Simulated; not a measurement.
# λ, α²F and ρ(T) of NbAlSi in the AlB2 type

Wanted: the electron–phonon coupling λ, α²F(ω) and the phonon-limited resistivity of NbAlSi in the AlB2 type, on meshes from cheap to dear.

Main program and level: unnamed code; DFT PBE, scalar-relativistic, plane waves, PAW; PAW set soft_1.

The structure was built from a prototype and need not be the compound's stable phase.

### 1. The structure

The structure is hexagonal, space group P-6m2 (No. 187). Conventional cell: a = 3.915 Å, b = 3.915 Å, c = 4.111 Å, α = 90.00°, β = 90.00°, γ = 120.00°. Nearest to Nb lie 6 Al at 3.06 Å and 6 Si at 3.06 Å. Nearest to Al lie 3 Si at 2.26 Å and 6 Nb at 3.06 Å. Si has 3 Al at 2.26 Å and 6 Nb at 3.06 Å nearest. Farther neighbours are not listed.

### 2. Relaxation

Lattice constant and positions set the bands and the force constants, so the cell is relaxed first.

input.yaml reads:

```yaml
crystal:
  lattice:
    - [3.91526, 0.0, 0.0]
    - [-1.95763, 3.39072, 0.0]
    - [0.0, 0.0, 4.11102]
  atoms:
    - { symbol: Nb, position: [0.0, 0.0, 0.0] }
    - { symbol: Al, position: [0.33333333, 0.66666667, 0.5] }
    - { symbol: Si, position: [0.66666667, 0.33333333, 0.5] }
kpoints:
  mp_grid: { grid: [9, 9, 8] }
hamiltonian:
  xc: pbe
  pseudopotentials: { kind: paw, paw: { folder: soft_1 } }
scf:
  occupations: { method: gaussian, width: 0.1 }
output:
  forces: true
  stress: true
  eigenvalues: true
relax:
  adjacent_minimum: "off"
  f_tol: 0.005
  max_steps: 80
  cell: { stress_tol: 0.05 }
```

Launch:

```sh
dft run input.yaml --threads 4 --pin off --max-ram 12288MiB --backend cpu --events-out ev --progress --plain --runs-dir out
```

Numbers of over 12 decimals in the logs are rounded to 6 here.

What it wrote:

```text
Engine: dft, aarch64-unknown-linux-gnu
Pseudopotentials: kind: paw
Pseudopotential: Nb, paw, valence charge 13, recommended cutoff 420 eV (normal), soft_1/Nb.paw
Pseudopotential: Al, paw, valence charge 3, recommended cutoff 420 eV (normal), soft_1/Al.paw
Pseudopotential: Si, paw, valence charge 4, recommended cutoff 420 eV (normal), soft_1/Si.paw
Functional definition: PBE
  parameter kappa = 0.804
  parameter beta = 0.066725
  exchange = pbe_x(kappa = kappa, mu = beta*pi^2/3)
  correlation = pbe_c(beta = beta)
Crystal: 3 atoms, lattice volume = 54.576 Å³
Basis set: ecut = 420 eV, 1105 PW (Γ), exchange–correlation on 54×54×60 points (8 copies of the dense FFT grid, shifted against one another)
Bands: 14, of which v1, the nominal top of the filled ones, is band 10 counted from 1 (9 counted from 0)
Symmetry: 12 space group operations
Space group: P-6m2 (ITA 187), of the structure as read, at distance tolerance 3.8e-5 Å
k-points: 60 of 648 (time reversal used)
Non-local potential: Nb, projectors of the file, l = 0: 3, l = 1: 2, l = 2: 2, l = 3: 1
Non-local potential: Al, projectors of the file, l = 0: 2, l = 1: 2, l = 2: 1
Non-local potential: Si, projectors of the file, l = 0: 2, l = 1: 2, l = 2: 1
PAW form: soft (Blöchl's): semilocal exchange-correlation on the pseudo side does not see the compensation charge
PAW one-centre angular grid: Nb, 590 points (default); XC on 64 Gauss nodes
PAW one-centre angular grid: Al, 110 points (default); XC on 64 Gauss nodes
PAW one-centre angular grid: Si, 110 points (default); XC on 64 Gauss nodes
Initial density: superposition of atomic densities (chi_scale 0.1, normalization cell, long waves kept (reshape's long-wave potential 0.00 eV rms))
Initial wavefunctions: pseudopotential atomic-orbital guess
Functional: x = pbe(κ = 0.804, μ = 0.219515), c = pbe(β = 0.066725)
SCF iter   1: F=—  HF=-5726.304030 eV  |F-HF|=—  |Δ(HF+E_count)|=         —  Δρ=8.51e-2  dr2=9.77e0  ethr=3.10e-3  ⟨swp⟩=5.7  Hψ=5143  notcnv=0
preconditioner: auto → none  [metal: Δε(μ)=0.027 eV  Ē_g=6.481 eV  σ=0.100 eV  W_gap=0.15  n_scr=8 (ndim 8)  ℏωp=17.4 eV  f_vac=0.000  D(μ)=1.66/eV (n_scr^D=8)  sad-step TF]
SCF iter   2: F=—  HF=-5725.110113 eV  |F-HF|=—  |Δ(HF+E_count)|=    1.19e0  Δρ=5.55e-2  dr2=4.16e0  ethr=3.10e-3  ⟨swp⟩=2.8  Hψ=1980  notcnv=0  defer=3
SCF iter   3: F=—  HF=-5724.322955 eV  |F-HF|=—  |Δ(HF+E_count)|=   7.87e-1  Δρ=6.27e-3  dr2=3.45e-2  ethr=3.10e-3  ⟨swp⟩=3.1  Hψ=1936  notcnv=0  defer=3
SCF iter   4: F=—  HF=-5724.318744 eV  |F-HF|=—  |Δ(HF+E_count)|=   4.21e-3  Δρ=1.44e-3  dr2=2.24e-3  ethr=1.73e-4  ⟨swp⟩=3.0  Hψ=1997  notcnv=0  defer=2
SCF iter   5: F=—  HF=-5724.318212 eV  |F-HF|=—  |Δ(HF+E_count)|=   5.32e-4  Δρ=6.22e-4  dr2=3.89e-4  ethr=1.12e-5  ⟨swp⟩=2.1  Hψ=1179  notcnv=0  defer=2
SCF iter   6: F=—  HF=-5724.318155 eV  |F-HF|=—  |Δ(HF+E_count)|=   5.68e-5  Δρ=1.16e-4  dr2=8.23e-6  ethr=1.95e-6  ⟨swp⟩=2.2  Hψ=1010  notcnv=0  defer=2
SCF iter   7: F=—  HF=-5724.318136 eV  |F-HF|=—  |Δ(HF+E_count)|=   1.89e-5  Δρ=2.61e-5  dr2=3.59e-7  ethr=4.11e-8  ⟨swp⟩=2.9  Hψ=1499  notcnv=0  defer=2
SCF iter   8: F=-5724.318137 eV  HF=-5724.318137 eV  |F-HF|=4.07e-9  |Δ(HF+E_count)|=   3.97e-8  Δρ=5.35e-6  dr2=8.10e-9  ethr=5.00e-10  ⟨swp⟩=5.2  Hψ=3870  notcnv=0
SCF 1 converged in 8 iterations: F = -5724.318137 eV  dr2 = 8.10e-9
  greatest PAW one-centre occupation: 0.998 electrons in one spin orbital (limit 2), on the Nb atom at site 0 (counted from 0), in its partial waves of l = 0
relax step   1: F+E_penalty+E_count = -5724.31813652 eV  Δ(F+E_penalty+E_count) = +0.000e0 eV  max|allowed force component| = 1.542e-18 eV/Å  Δτ_max = 0.0000 Å  P = -4.864 GPa  Ω = 54.576 Å³  (8 SCF iters, dr2 threshold 1.00e-7 eV, accepted)
Crystal: 3 atoms, lattice volume = 52.685 Å³
Basis set: ecut = 420 eV, 1057 PW (Γ), exchange–correlation on 54×54×60 points (8 copies of the dense FFT grid, shifted against one another)
Initial density: handed on by an earlier stage of this run
Initial wavefunctions: those handed on with the density
iter 1 solved again at ethr=3.18e-5 eV; its pass at ethr=3.10e-3 eV (dr2=6.37e-3 eV) is discarded
SCF iter   1: F=—  HF=-5724.728406 eV  |F-HF|=—  |Δ(HF+E_count)|=         —  Δρ=4.06e-3  dr2=6.20e-3  ethr=3.18e-5  ⟨swp⟩=2.1  Hψ=5975  notcnv=0
preconditioner: auto → none  [metal: Δε(μ)=0.023 eV  Ē_g=5.764 eV  σ=0.100 eV  W_gap=0.13  n_scr=8 (ndim 8)  ℏωp=17.7 eV  f_vac=0.000  D(μ)=2.63/eV (n_scr^D=20)]
SCF iter   2: F=—  HF=-5724.727628 eV  |F-HF|=—  |Δ(HF+E_count)|=   7.78e-4  Δρ=2.00e-3  dr2=9.94e-4  ethr=3.10e-5  ⟨swp⟩=2.1  Hψ=1161  notcnv=0
SCF iter   3: F=—  HF=-5724.727672 eV  |F-HF|=—  |Δ(HF+E_count)|=   4.45e-5  Δρ=4.76e-4  dr2=1.12e-4  ethr=4.97e-6  ⟨swp⟩=1.3  Hψ=977  notcnv=0
SCF iter   4: F=—  HF=-5724.727636 eV  |F-HF|=—  |Δ(HF+E_count)|=   3.65e-5  Δρ=8.82e-5  dr2=2.02e-6  ethr=5.61e-7  ⟨swp⟩=2.4  Hψ=1203  notcnv=0
iter 5 did not close the SCF: its close was put off for the readings that it lacked (scf_convergence_deferred on its scf_iter line)
SCF iter   5: F=-5724.727636 eV  HF=-5724.727636 eV  |F-HF|=2.03e-8  |Δ(HF+E_count)|=   3.06e-7  Δρ=1.31e-5  dr2=5.54e-8  ethr=1.01e-8  ⟨swp⟩=2.3  Hψ=1241  notcnv=0
SCF iter   6: F=-5724.727636 eV  HF=-5724.727636 eV  |F-HF|=1.14e-9  |Δ(HF+E_count)|=  1.07e-10  Δρ=2.87e-6  dr2=1.37e-9  ethr=2.77e-10  ⟨swp⟩=2.0  Hψ=2898  notcnv=0
SCF 2 converged in 6 iterations: F = -5724.727636 eV  dr2 = 1.37e-9
relax step   2: F+E_penalty+E_count = -5724.72763590 eV  Δ(F+E_penalty+E_count) = -4.095e-1 eV  max|allowed force component| = 6.553e-17 eV/Å  Δτ_max = 0.0000 Å  P = -4.127 GPa  Ω = 52.685 Å³  energy of the carried Pulay correction = +2.006e-4 eV  (6 SCF iters, dr2 threshold 3.00e-7 eV, accepted)
Crystal: 3 atoms, lattice volume = 50.814 Å³
Basis set: ecut = 420 eV, 997 PW (Γ), exchange–correlation on 54×54×60 points (8 copies of the dense FFT grid, shifted against one another)
iter 1 solved again at ethr=2.97e-5 eV; its pass at ethr=3.10e-3 eV (dr2=5.95e-3 eV) is discarded
SCF iter   1: F=—  HF=-5725.067144 eV  |F-HF|=—  |Δ(HF+E_count)|=         —  Δρ=3.54e-3  dr2=5.99e-3  ethr=2.97e-5  ⟨swp⟩=2.1  Hψ=6032  notcnv=0
preconditioner: auto → none  [metal: Δε(μ)=0.011 eV  Ē_g=5.970 eV  σ=0.100 eV  W_gap=0.06  n_scr=8 (ndim 8)  ℏωp=18.0 eV  f_vac=0.000  D(μ)=2.65/eV (n_scr^D=20)]
SCF iter   2: F=—  HF=-5725.066061 eV  |F-HF|=—  |Δ(HF+E_count)|=   1.08e-3  Δρ=1.67e-3  dr2=9.01e-4  ethr=2.97e-5  ⟨swp⟩=2.4  Hψ=1177  notcnv=0
SCF iter   3: F=—  HF=-5725.066060 eV  |F-HF|=—  |Δ(HF+E_count)|=   1.02e-6  Δρ=3.75e-4  dr2=4.29e-5  ethr=4.50e-6  ⟨swp⟩=1.9  Hψ=1267  notcnv=0
[...]
relax step   5: F+E_penalty+E_count = -5725.44549574 eV  Δ(F+E_penalty+E_count) = -1.375e-1 eV  max|allowed force component| = 6.129e-17 eV/Å  Δτ_max = 0.0000 Å  P = +1.093 GPa  Ω = 47.284 Å³  energy of the carried Pulay correction = +8.129e-4 eV  (6 SCF iters, dr2 threshold 3.00e-7 eV, accepted)
relax step   6: F+E_penalty+E_count = -5725.59741878 eV  Δ(F+E_penalty+E_count) = -1.519e-1 eV  max|allowed force component| = 1.812e-17 eV/Å  Δτ_max = 0.0000 Å  P = +0.981 GPa  Ω = 46.595 Å³  energy of the carried Pulay correction = +9.053e-4 eV  (6 SCF iters, dr2 threshold 3.00e-7 eV, accepted)
relax step   7: F+E_penalty+E_count = -5725.87461167 eV  Δ(F+E_penalty+E_count) = -2.772e-1 eV  max|allowed force component| = 1.831e-18 eV/Å  Δτ_max = 0.0000 Å  P = +2.359 GPa  Ω = 45.692 Å³  energy of the carried Pulay correction = +1.023e-3 eV  (6 SCF iters, dr2 threshold 3.00e-7 eV, accepted)
relax step   8: F+E_penalty+E_count = -5726.06128500 eV  Δ(F+E_penalty+E_count) = -1.867e-1 eV  max|allowed force component| = 3.296e-17 eV/Å  Δτ_max = 0.0000 Å  P = +5.648 GPa  Ω = 44.846 Å³  energy of the carried Pulay correction = +1.137e-3 eV  (6 SCF iters, dr2 threshold 3.00e-7 eV, accepted)
relax step   9: F+E_penalty+E_count = -5726.02771705 eV  Δ(F+E_penalty+E_count) = +3.357e-2 eV  max|allowed force component| = 3.908e-17 eV/Å  Δτ_max = 0.0000 Å  P = -7.058 GPa  Ω = 49.232 Å³  energy of the carried Pulay correction = +6.524e-4 eV  (6 SCF iters, dr2 threshold 3.00e-7 eV, rejected (line search))
relax step  10: F+E_penalty+E_count = -5726.09193278 eV  Δ(F+E_penalty+E_count) = -3.065e-2 eV  max|allowed force component| = 2.944e-17 eV/Å  Δτ_max = 0.0000 Å  P = -0.448 GPa  Ω = 46.703 Å³  energy of the carried Pulay correction = +9.271e-4 eV  (8 SCF iters, accepted)
relax step  11: F+E_penalty+E_count = -5726.09220734 eV  Δ(F+E_penalty+E_count) = -2.746e-4 eV  max|allowed force component| = 3.961e-17 eV/Å  Δτ_max = 0.0000 Å  P = +0.003 GPa  Ω = 46.549 Å³  energy of the carried Pulay correction = +9.441e-4 eV  (6 SCF iters, dr2 threshold 3.00e-7 eV, accepted)
relax step  12: F+E_penalty+E_count = -5726.09629264 eV  Δ(F+E_penalty+E_count) = -4.085e-3 eV  max|allowed force component| = 3.980e-17 eV/Å  Δτ_max = 0.0000 Å  P = +0.129 GPa  Ω = 46.549 Å³  stress off target by 1.95e-1 GPa  SCF on the basis re-selected at this cell (its energy is not comparable with the rows above)  (6 SCF iters)
relax step  13: F+E_penalty+E_count = -5726.09632575 eV  Δ(F+E_penalty+E_count) = -3.311e-5 eV  max|allowed force component| = 1.793e-17 eV/Å  Δτ_max = 0.0000 Å  P = +0.007 GPa  Ω = 46.595 Å³  energy of the carried Pulay correction = -5.868e-6 eV  (6 SCF iters, dr2 threshold 9.51e-8 eV, accepted)
iter 1 solved again at ethr=2.34e-8 eV; its pass at ethr=3.10e-3 eV (dr2=4.68e-6 eV) is discarded
SCF iter   1: F=—  HF=-5726.096329 eV  |F-HF|=—  |Δ(HF+E_count)|=         —  Δρ=2.02e-6  dr2=1.24e-9  ethr=2.34e-8  ⟨swp⟩=3.0  Hψ=7276  notcnv=0
SCF iter   2: F=—  HF=-5726.096331 eV  |F-HF|=—  |Δ(HF+E_count)|=   2.74e-6  Δρ=1.18e-6  dr2=6.78e-10  ethr=6.21e-12  ⟨swp⟩=3.0  Hψ=1741  notcnv=0
SCF iter   3: F=—  HF=-5726.096331 eV  |F-HF|=—  |Δ(HF+E_count)|=  6.00e-11  Δρ=7.93e-7  dr2=1.86e-10  ethr=3.39e-12  ⟨swp⟩=1.5  Hψ=986  notcnv=0
iter 4 did not close the SCF: its close was put off for the readings that it lacked (scf_convergence_deferred on its scf_iter line)
SCF iter   4: F=-5726.096331 eV  HF=-5726.096331 eV  |F-HF|=2.73e-12  |Δ(HF+E_count)|=  5.64e-11  Δρ=2.28e-7  dr2=1.46e-11  ethr=1.00e-12  ⟨swp⟩=2.2  Hψ=1140  notcnv=0
iter 5 did not close the SCF: its close was put off for the readings that it lacked (scf_convergence_deferred on its scf_iter line)
SCF iter   5: F=-5726.096331 eV  HF=-5726.096331 eV  |F-HF|=9.09e-13  |Δ(HF+E_count)|=  5.46e-12  Δρ=3.21e-8  dr2=3.80e-13  ethr=1.00e-12  ⟨swp⟩=1.0  Hψ=840  notcnv=0
iter 6 did not close the SCF: its close was put off for the readings that it lacked (scf_convergence_deferred on its scf_iter line)
SCF iter   6: F=-5726.096331 eV  HF=-5726.096331 eV  |F-HF|=0.00e0  |Δ(HF+E_count)|=  9.09e-13  Δρ=1.25e-8  dr2=5.21e-14  ethr=1.00e-12  ⟨swp⟩=1.0  Hψ=840  notcnv=0
iter 7 did not close the SCF: its close was put off for the readings that it lacked (scf_convergence_deferred on its scf_iter line)
SCF iter   7: F=-5726.096331 eV  HF=-5726.096331 eV  |F-HF|=9.09e-13  |Δ(HF+E_count)|=  9.09e-13  Δρ=6.85e-9  dr2=1.58e-14  ethr=1.00e-12  ⟨swp⟩=1.0  Hψ=840  notcnv=0
SCF iter   8: F=-5726.096331 eV  HF=-5726.096331 eV  |F-HF|=1.82e-12  |Δ(HF+E_count)|=    0.00e0  Δρ=3.93e-9  dr2=5.65e-15  ethr=1.00e-12  ⟨swp⟩=2.0  Hψ=2267  notcnv=0
SCF 14 converged in 8 iterations: F = -5726.096331 eV  dr2 = 5.65e-15
relax step  14: F+E_penalty+E_count = -5726.09633144 eV  Δ(F+E_penalty+E_count) = -5.689e-6 eV  max|allowed force component| = 2.197e-17 eV/Å  Δτ_max = 0.0000 Å  P = +0.007 GPa  Ω = 46.595 Å³  stress off target by 1.28e-2 GPa  SCF on the basis re-selected at this cell (its energy is not comparable with the rows above)  (8 SCF iters)
basis re-selected at this cell: Δ(F+E_penalty+E_count) = -5.689e-6 eV, ΔP = +0.000 GPa vs the last step (what re-selecting the basis moved, of the pressure what is left beyond the Pulay correction that the steps carried, after the strain that the cell walked since its last selection, with what the two solves' SCF thresholds leave and, on support functions, any second-order correction that the steps lacked; it is no m [...]
SCF converged after 8 iterations
Free energy (F): -5726.096331 eV
Harris-Foulkes:  -5726.096331 eV  (|F-HF|=1.82e-12)
Internal energy: -5726.085473 eV  (E = F + TS)
E sigma→0 (E₀):  -5726.090902 eV
Entropy (-TS):   -0.010859 eV (-3.620 meV/atom)
Fermi energy:    13.355655 eV
--- Per-component energies (eV) ---
  E_band       = -79.099197
  E_kinetic    = 439.305165
  E_local      = -991.354937  (includes V_loc(G=0)·N_el)
  E_nonlocal   = 127.297064
  E_hartree    = 374.109086
  E_xc         = -261.392894
  E_vxc        = -279.712141  (∫ρ·V_xc dr)
  E_paw        = -4063.356434  (= ΣΔE_a)
  E_vpaw       = -122.852597  (= ΣTr[D̂ρ^β])
  E_aug_tail   = 0.000075  (compensation charges beyond the density's cutoff)
  E_ewald      = -1350.692599
  E_smearing   = -0.010859  (= −TS)
  E_closure    = 0.000000  (closes the sum)
  Σ components = -5726.096331   (vs F -5726.096331, Δ=0.00e0)
--- Forces (eV/Å), atoms counted from 1 ---
  atom   1  Nb    -0.00000000    -0.00000000    -0.00000000
  atom   2  Al    -0.00000000    -0.00000000    -0.00000000
  atom   3  Si     0.00000000    -0.00000000     0.00000000
  max |Σ_I F_I| component: 2.40e-17 eV/Å
--- Stress (GPa, compression-positive) ---
        0.003569      -0.000000       0.000000
       -0.000000       0.003569      -0.000000
        0.000000      -0.000000       0.012809
  P = ⅓ Tr σ = 0.0066 GPa (0.066 kbar)
--- Band table (eV; the first three rows and the last of 60) ---
  k-point 0: bands = [... 6 lower, 8.5291, 10.2553, 10.6095, 13.5729, 13.5729, 16.1909, 16.1909, 17.7706]
  k-point 1: bands = [... 6 lower, 8.7978, 10.6467, 11.0871, 12.8236, 12.8236, 16.7564, 16.7564, 16.9117]
  k-point 2: bands = [... 6 lower, 9.5835, 11.2203, 11.5766, 11.5766, 11.5893, 15.3808, 16.5512, 16.5512]
  k-point 59: bands = [... 6 lower, 8.7497, 10.3180, 11.1283, 12.8313, 13.5886, 14.9348, 14.9485, 15.3068]
--- Relaxed structure (12 steps of the walk, 11 accepted, 2 SCFs on fresh bases) ---
  F+E_penalty+E_count = -5726.09633144 eV   max|allowed force component| = 2.197e-17 eV/Å   (the final SCF, on the basis selected at the relaxed cell)
  cell:  # Å, volume = 46.5950 Å³
    - [4.448756, 0, 0.0]
    - [-2.224378, 3.852735, 0.0]
    - [0.0, 0.0, 2.718516]
  atoms:
    - { symbol: Nb, position: [0, 0, 0.0] }
    - { symbol: Al, position: [0.333333, 0.666667, 0.500000] }
    - { symbol: Si, position: [0.666667, 0.333333, 0.500000] }
```

The job ended after 17 s (4 threads of Arm Neoverse V2, shared host; peak memory 0.4 GiB; 63 s of CPU time).

Step by step:

```
step  energy less that of the first step (eV)  largest force component (eV/Å)  pressure (GPa)  volume (Å³)
   1                                   0.0000                          0.0000           -4.86        54.58
   2                                  -0.4095                          0.0000           -4.13        52.68
   3                                  -0.7479                          0.0000           -2.87        50.81
   4                                  -0.9899                          0.0000           -0.74        48.84
   5                                  -1.1274                          0.0000            1.09        47.28
   6                                  -1.2793                          0.0000            0.98        46.59
   7                                  -1.5565                          0.0000            2.36        45.69
   8                                  -1.7431                          0.0000            5.65        44.85
   9                                  -1.7096                          0.0000           -7.06        49.23
  10                                  -1.7738                          0.0000           -0.45        46.70
  11                                  -1.7741                          0.0000            0.00        46.55
 12*                                  -1.7782                          0.0000            0.13        46.55
  13                                  -1.7782                          0.0000            0.01        46.60
 14*                                  -1.7782                          0.0000            0.01        46.60
```

Relaxation steps marked * repeat the geometry before them on a plane-wave basis chosen anew for their cell, so energy and pressure can jump there. Relaxation step 9 was tried and not accepted.

The run keeps the 12 symmetry operations that it works with, so distortions that break them were not tested.

```
     cell as run  before  after   change
           a (Å)   3.915  4.449  +13.6 %
           b (Å)   3.915  4.449  +13.6 %
           c (Å)   4.111  2.719  -33.9 %
volume (Å³/atom)   18.19  15.53  -14.6 %
```

The relaxed structure:

```xyz
3
Lattice="4.4488 0.0000 0.0000 -2.2244 3.8527 0.0000 0.0000 0.0000 2.7185" Properties=species:S:1:pos:R:3 pbc="T T T"
Nb    0.0000    0.0000    0.0000
Al    0.0000    2.5685    1.3593
Si    2.2244    1.2842    1.3593
```

This step gave:

```yaml
pressure: 0.006649 GPa
volume_per_atom: 15.53 Å³/atom
metallic_on_mesh: yes
gap_on_the_k_mesh: 0 eV
```

The largest force is now zero by symmetry and the largest stress component 0.013 GPa.

### 3. Relaxing cell and atoms

The relaxation is repeated from the new cell as a check.

input.yaml, the sections that differ from step 2:

```yaml
crystal:
  lattice:
    - [4.4487557419, 0.0, 0.0]
    - [-2.224377871, 3.8527354878, 0.0]
    - [0.0, 0.0, 2.7185161142]
  atoms:
    - { symbol: Nb, position: [0.0, 0.0, 0.0] }
    - { symbol: Al, position: [0.3333333333, 0.6666666667, 0.5] }
    - { symbol: Si, position: [0.6666666667, 0.3333333333, 0.5] }
kpoints:
  mp_grid: { grid: [9, 9, 10] }
# hamiltonian, scf, output, relax: as in step 2
```

What it wrote:

```text
[the first part of the log is left out]
  E_vxc        = -279.694325  (∫ρ·V_xc dr)
  E_paw        = -4063.357837  (= ΣΔE_a)
  E_vpaw       = -122.858132  (= ΣTr[D̂ρ^β])
  E_aug_tail   = 0.000079  (compensation charges beyond the density's cutoff)
  E_ewald      = -1348.915949
  E_smearing   = -0.005656  (= −TS)
  E_closure    = 0.000000  (closes the sum)
  Σ components = -5726.101071   (vs F -5726.101071, Δ=0.00e0)
[...]
--- Stress (GPa, compression-positive) ---
        0.004211       0.000000       0.000000
        0.000000       0.004211      -0.000000
        0.000000      -0.000000      -0.004211
  P = ⅓ Tr σ = 0.0014 GPa (0.014 kbar)
--- Band table (eV; the first three rows and the last of 72) ---
[...]
--- Relaxed structure (4 steps of the walk, 4 accepted, 1 SCFs on fresh bases) ---
[...]
cell:  # Å, volume = 46.6436 Å³
    - [4.461692, 2.8951374361403196e-11, 0.0]
    - [-2.230846, 3.863938, 0.0]
    - [0.0, 0.0, 2.705590]
  atoms:
    - { symbol: Nb, position: [0, 0, 0.0] }
    - { symbol: Al, position: [0.333333, 0.666667, 0.500000] }
    - { symbol: Si, position: [0.666667, 0.333333, 0.500000] }
```

Run time: 6.5 s. Hardware: 4 threads; peak memory 0.4 GiB.

The steps of the relaxation:

```
step  energy less that of the first step (eV)  largest force component (eV/Å)  pressure (GPa)  volume (Å³)
   1                                   0.0000                          0.0000            0.02        46.60
   2                                  -0.0013                          0.0000            0.26        46.57
   3                                  -0.0013                          0.0000           -0.14        46.69
   4                                  -0.0014                          0.0000            0.00        46.64
   5                                  -0.0014                          0.0000            0.00        46.64
```

The log counts 1 steps on a newly chosen plane-wave basis, not all of them marked here; energy and pressure can jump at such steps.

```
conventional cell, symmetrised  before  after  change
                         a (Å)   4.449  4.462  +0.3 %
                         b (Å)   4.449  4.462  +0.3 %
                         c (Å)   2.719  2.706  -0.5 %
              volume (Å³/atom)   15.53  15.55  +0.1 %
```

Final coordinates:

```cif
data_structure
_symmetry_space_group_name_H-M 'P 1'
_symmetry_Int_Tables_number 1
_cell_length_a 4.4617
_cell_length_b 4.4617
_cell_length_c 2.7056
_cell_angle_alpha 90.000
_cell_angle_beta 90.000
_cell_angle_gamma 120.000
_cell_volume 46.64
loop_
_atom_site_label
_atom_site_type_symbol
_atom_site_fract_x
_atom_site_fract_y
_atom_site_fract_z
_atom_site_occupancy
Nb1 Nb 0.00000 0.00000 0.00000 1
Al2 Al 0.33333 0.66667 0.50000 1
Si3 Si 0.66667 0.33333 0.50000 1
```

This step gave:

```yaml
pressure: 0.001404 GPa
volume_per_atom: 15.55 Å³/atom
```

The largest force is now zero by symmetry and the largest stress component 0.0042 GPa.

[end of part 1 of 5]

[Logs are printed without paths, hosts, clocks, repeated set-up lines and the standing remarks that a program may print on its own settings, such as how far it seeks lower states.]

[Hosts, paths, dates, database ids (printed as entryN), source tags and the programs' standing remarks are cut or masked in the printed files.]
